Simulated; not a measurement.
# Tc of Cu-Os-Os-Cu stack of (100) layers from its phonons, part 2 of 3

Wanted: λ, ω_log and Tc of Cu-Os-Os-Cu stack of (100) layers. The cell shown first is a relaxed one, from steps not shown here.

DFT PBE, scalar-relativistic, plane waves, PAW; PAW set soft_1.

So far, coupling constant λ: step 2 (coupling and resistivity: q 3×3×1, k 9×9×1, scattering …) 0.446. Also log mean phonon energy ħω_log (meV): step 2 14.9.

## Step 3: Electron–phonon run: scattering mesh 20×20×1

The next rung changes the scattering mesh, which samples the Fermi surface.

File input.yaml:

```yaml
crystal:
  lattice:
    - [2.7142996172, 0.0, 0.0]
    - [0.0, 2.7142996172, 0.0]
    - [0.0, 0.0, 35.2952772987]
  atoms:
    - { symbol: Cu, position: [0.0, 0.0, 0.1603232084] }
    - { symbol: Os, position: [0.5, 0.5, 0.2121763963] }
    - { symbol: Os, position: [0.0, 0.0, 0.2623244798] }
    - { symbol: Cu, position: [0.5, 0.5, 0.3141776677] }
  periodic: [true, true, false]
kpoints:
  mp_grid: { grid: [9, 9, 1] }
hamiltonian:
  xc: pbe
  pseudopotentials: { kind: paw, paw: { folder: soft_1 } }
scf:
  occupations: { method: methfessel_paxton, width: 0.2 }
output:
  eigenvalues: true
phonons:
  method: dfpt
  qmesh: [3, 3, 1]
  temperatures: { t_max: 1000, t_step: 50 }
  qpath:
    path: [[0.0, 0.0, 0.0], [0.0, 0.5, 0.0], [0.5, 0.5, 0.0], [0.0, 0.0, 0.0]]
    npoints: 10
  electrical_resistivity:
    mesh: [20, 20, 1]
    temperatures: [20.0, 50.0, 77.0, 100.0, 150.0, 200.0, 300.0, 400.0, 600.0, 800.0]
  superconductivity: { mesh: [20, 20, 1] }
```

Started as:

```sh
$ dft run input.yaml --threads 4 --pin off --max-ram 12288MiB --backend cpu --events-out ev --progress --plain --runs-dir out
```

Numbers of over 12 decimals in the logs are rounded to 6 here.

What it wrote:

```text
[...]
Crystal: 4 atoms, lattice volume = 260.035 Å³
Basis set: ecut = 420 eV, 5177 PW (Γ), exchange–correlation on 40×40×480 points (8 copies of the dense FFT grid, shifted against one another)
Bands: 42, of which v1, the nominal top of the filled ones, is band 35 counted from 1 (34 counted from 0)
Symmetry: 16 space group operations
k-points: 15 of 81 (irreducible under 8 space group operations)
[...]
SCF iter   1: F=—  HF=-36025.984423 eV  |F-HF|=—  |Δ(HF+E_count)|=         —  Δρ=1.89e-1  dr2=1.37e2  ethr=3.10e-3  ⟨swp⟩=16.6  Hψ=4641  notcnv=0
[...]
SCF iter  16: F=-36019.934808 eV  HF=-36019.934808 eV  |F-HF|=1.60e-10  |Δ(HF+E_count)|=  9.75e-10  S|Δr|=    0.00e0  Δρ=2.42e-8  dr2=1.78e-12  ethr=1.00e-12  ⟨swp⟩=25.3  Hψ=5959  notcnv=0
SCF 1 converged in 16 iterations: F = -36019.934808 eV  dr2 = 1.78e-12
[...]
NSCF: frozen V_eff on 15 k-points
[...]
k-points: 15 of 81
SCF iter   1: F=—  HF=-36025.984423 eV  |F-HF|=—  |Δ(HF+E_count)|=         —  Δρ=1.89e-1  dr2=1.37e2  ethr=3.10e-3  ⟨swp⟩=16.6  Hψ=4641  notcnv=0
[...]
SCF iter  16: F=-36019.934808 eV  HF=-36019.934808 eV  |F-HF|=3.64e-10  |Δ(HF+E_count)|=  9.75e-10  S|Δr|=    0.00e0  Δρ=2.41e-8  dr2=1.88e-12  ethr=1.00e-12  ⟨swp⟩=3.7  Hψ=2375  notcnv=0
SCF 2 converged in 16 iterations: F = -36019.934808 eV  dr2 = 1.88e-12
[...]
SCF converged after 16 iterations
[...]
Free energy (F): -36019.934808 eV
[...]
Internal energy: -36019.923904 eV  (E = F + TS)
E sigma→0 (E₀):  -36019.932082 eV
Entropy (-TS):   -0.010904 eV (-2.726 meV/atom)
Fermi energy:    -4.378172 eV
[...]
--- Band table (eV; the first three rows and the last of 15) ---
  k-point 0: bands = [... 31 lower, -6.0171, -5.6170, -5.6170, -4.2293, -3.8999, -3.8072, -2.6071, -2.6071, ... 3 higher]
  k-point 1: bands = [... 31 lower, -6.0925, -5.8117, -5.6094, -4.4662, -4.2718, -3.6037, -3.3659, -2.3453, ... 3 higher]
  k-point 2: bands = [... 31 lower, -6.2435, -5.7557, -5.6936, -5.0841, -4.9772, -3.3247, -2.8300, -2.3098, ... 3 higher]
  k-point 14: bands = [... 31 lower, -4.5414, -3.3693, -3.3077, -2.5147, -2.2363, -1.2611, -0.0433, 1.2035, ... 3 higher]
[...]
ASR residual: 1.784e-5 → 0.000e0 eV/Å²; symmetrization residual: 2.164e-7 eV/Å²
[...]
ASR residual per site (eV/Å²): 1.78e-5 3.83e-6 3.56e-6 1.71e-5
[...]
--- Phonons (arbitrary-q DFPT): 3 irreducible q on the 3×3×1 mesh ---
[...]
interpolated dispersion: 31 rows × 12 modes
[...]
--- Electrical resistivity: potentials and phonons of a 3×3×1 supercell ---
[...]
at the Fermi level of each mesh (of a tensor half of its trace):
[...]
20×20×1                     1.9720              3.4847    0.4620    0.4674          14.824
        10×10×1                     1.7992              3.2429    0.4181    0.4173          15.072
          5×5×1                     1.4333              2.9169    0.2582    0.3084          15.881
  resistivity on the deck's mesh, µΩ·cm:
[...]
20.00     6.7075e-2              no     6.7075e-2     6.7075e-2      0.0000e0       1.3197e-1         8.9147e-2
     50.00      2.1113e0              no      2.1113e0      2.1113e0      0.0000e0        2.8841e0          2.0959e0
     77.00      6.2018e0              no      6.2018e0      6.2018e0      0.0000e0        7.2850e0          6.0439e0
    100.00      1.0128e1              no      1.0128e1      1.0128e1      0.0000e0        1.1296e1          9.8649e0
    150.00      1.8415e1              no      1.8415e1      1.8415e1      0.0000e0        1.9797e1          1.7961e1
    200.00      2.6143e1              no      2.6143e1      2.6143e1      0.0000e0        2.7888e1          2.5516e1
    300.00      4.0585e1              no      4.0585e1      4.0585e1      0.0000e0        4.3312e1          3.9624e1
    400.00      5.4250e1              no      5.4250e1      5.4250e1      0.0000e0        5.8199e1          5.2958e1
    600.00      8.0099e1              no      8.0099e1      8.0099e1      0.0000e0        8.7249e1          7.8106e1
    800.00      1.0451e2              no      1.0451e2      1.0451e2      0.0000e0        1.1589e2          1.0174e2
  sheet resistance at 20 K: 0.1900 Ω
[...]
sheet resistance at 50 K: 5.982 Ω
[...]
sheet resistance at 77 K: 17.57 Ω
[...]
sheet resistance at 100 K: 28.70 Ω
[...]
sheet resistance at 150 K: 52.17 Ω
[...]
sheet resistance at 200 K: 74.07 Ω
[...]
sheet resistance at 300 K: 115.0 Ω
[...]
sheet resistance at 400 K: 153.7 Ω
[...]
sheet resistance at 600 K: 226.9 Ω
[...]
sheet resistance at 800 K: 296.1 Ω
[...]
vibrations of 9 cells: unjudged by the run; compare a larger repeat
[...]
--- Superconductivity: potentials and phonons of a 3×3×1 supercell ---
           mesh         λ    ħω_log (meV)  μ* declared at (meV)
        20×20×1    0.4620          14.824               16.884
        10×10×1    0.4181          15.072               16.960
          5×5×1    0.2582          15.881               17.654
  λ by the species' shares of the modes' patterns: Cu 0.1965, Os 0.2654
[...]
0.08      2.076         2.120         1.957         1.957         3.787         3.834          3.807
      0.10      1.497         1.526         1.368         1.368         3.185         3.228          3.205
      0.12      1.022         1.040         0.905         0.903         2.680         2.718          2.700
      0.13      0.824         0.838         0.719         0.715         2.462         2.496          2.481
      0.14      0.651         0.662         0.560         0.555         2.264         2.296          2.282
      0.16      0.379         0.384         0.318         0.312         1.925         1.951          1.942
      0.20      0.085         0.086    none_found    none_found         1.433         1.451          1.446
  none_found: no transition down to 0.1 K
[...]
vibrations of 9 cells: unjudged by the run; compare a larger repeat
[...]
```

Wall time 12 min (4 threads of Arm Neoverse V1, shared host); peak memory 3.9 GiB; 45 min of CPU time.

This step gave:

| Quantity | Value |
| --- | --- |
| sheet resistance 300K | 115 Ω/square, mean in the plane |
| resistivity at 300 K | 40.58 μΩ cm, mean of the axes, of the whole cell with its vacuum |
| coupling constant λ | 0.462 |
| density of states at the Fermi level | 1.972 states/eV a spin and cell |
| log mean phonon energy ħω_log | 14.82 meV |
| transport coupling constant λ_tr | 0.4674, 0.4674, 0 (xx, yy, zz) |
| Drude plasma energy | 3.485, 3.485, 0 eV (xx, yy, zz), of the whole cell with its vacuum |
| second-moment phonon energy ħω₂ | 16.88 meV |

An empty cell: under 1 mK by a formula, or no transition down to the floor of the Eliashberg search. Transition temperatures:

```
  μ*  McMillan Tc (K)  Allen–Dynes Tc (K)  isotropic Fermi-surface Tc (K)  isotropic full bandwidth Tc (K)  anisotropic Fermi-surface Tc (K)  anisotropic full bandwidth Tc (K)  anisotropic narrow window Tc (K)
0.08             2.08                2.12                            1.96                             1.96                              3.79                               3.83                              3.81
 0.1              1.5                1.53                            1.37                             1.37                              3.18                               3.23                              3.21
0.12             1.02                1.04                           0.905                            0.903                              2.68                               2.72                               2.7
0.13            0.824               0.838                           0.719                            0.715                              2.46                                2.5                              2.48
0.14            0.651               0.662                            0.56                            0.555                              2.26                                2.3                              2.28
0.16            0.379               0.384                           0.318                            0.312                              1.93                               1.95                              1.94
 0.2           0.0852              0.0862                               -                                -                              1.43                               1.45                              1.45
```

Between step 2 and this run (scattering mesh 20×20×1) the value for the coupling constant λ moves from 0.446 to 0.462 (+3 %).

[end of part 2 of 3]

[Logs are printed without paths, hosts, clocks, repeated set-up lines and the standing remarks that a program may print on its own settings, such as how far it seeks lower states.]

[Hosts, paths, dates, database ids (printed as entryN), source tags and the programs' standing remarks are cut or masked in the printed files.]
